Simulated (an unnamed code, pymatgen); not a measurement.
## What does ZnCr2As2 look like in a diffractometer?

Space group P-3m1 (no. 164), a = 4.4260 Å, c = 4.9941 Å.

| site | atom | x | y | z |
| --- | --- | --- | --- | --- |
| 2d | As | 2/3 | 1/3 | 0.3043 |
| 1a | Zn | 0 | 0 | 0 |
| 2d | Cr | 2/3 | 1/3 | 0.8087 |

The structure is made up (other elements in a known structure type) and was relaxed with DFT (PBE) in that symmetry; it need not be stable.

Q: Which lines appear with neutrons of λ = 2.52 Å between 0° and 150°, and how strong are they (lines of intensity 2 or more; no thermal factor)?

```csv
2θ (°),d (Å),I,hkl
29.227,4.9941,3.2,001
38.382,3.8331,7.9,100
48.960,3.0407,33.5,101
60.609,2.4971,5.8,002
69.411,2.2130,100.0,110
74.059,2.0922,84.3,012
77.035,2.0233,3.9,111
82.209,1.9165,2.5,200
89.528,1.7893,14.8,021
98.382,1.6647,3.8,003
99.066,1.6562,20.5,112
111.216,1.5269,4.2,013
111.943,1.5203,63.5,202
120.850,1.4488,4.3,210
129.799,1.3914,30.1,211
142.571,1.3303,29.5,113
```

The strongest lines are 110 at 69.41°, 012 at 74.06° and 202 at 111.94°. Calculated with pymatgen: kinematic powder neutron diffraction, constant wavelength, bound coherent scattering lengths of natural elements, Lorentz factor 1/(sin² θ cos θ), nuclear scattering alone. In this Laue class inequivalent planes fall at the same angle; a line is named by one strong member, which may differ between radiations.

Intensity goes as |F|² × multiplicity × Lorentz factor, with F = Σ b exp(−B s²) × Σ exp 2πi(hx + ky + lz) over the elements, s = sin θ/λ (b in fm):

| hkl | s (Å⁻¹) | As: b·T × phase sum | Zn: b·T × phase sum | Cr: b·T × phase sum | abs F | m | L | I |
| --- | --- | --- | --- | --- | --- | --- | --- | --- |
| 110 | 0.226 | 6.58 × (2.00) | 5.68 × (1.00) | 3.63 × (2.00) | 26.1 | 6 | 3.8 | 100.0 |
| 200 | 0.261 | 6.58 × (-1.00) | 5.68 × (1.00) | 3.63 × (-1.00) | 4.5 | 6 | 3.1 | 2.5 |
| 003 | 0.300 | 6.58 × (1.71) | 5.68 × (1.00) | 3.63 × (-1.79) | 10.4 | 2 | 2.7 | 3.8 |

For 110, |F| is 100 % of what all atoms in phase would give; for 200 it is 17 %.

Run times and hardware (ZnCr2As2), all on 4 threads of Arm Neoverse V1, shared host:

| program | run | level | atoms | k-mesh | cutoff | wall time |
| --- | --- | --- | --- | --- | --- | --- |
| pymatgen | neutron powder pattern | – | – | – | – | 1.3 s |
| unnamed code | cell relaxation | PBE, spin-polarised | 5 | 8×8×4 | 420 eV | 1.8 min |

[Logs are printed without paths, hosts, clocks, repeated set-up lines and the standing remarks that a program may print on its own settings, such as how far it seeks lower states.]

[A formula made up here can match a known compound.]
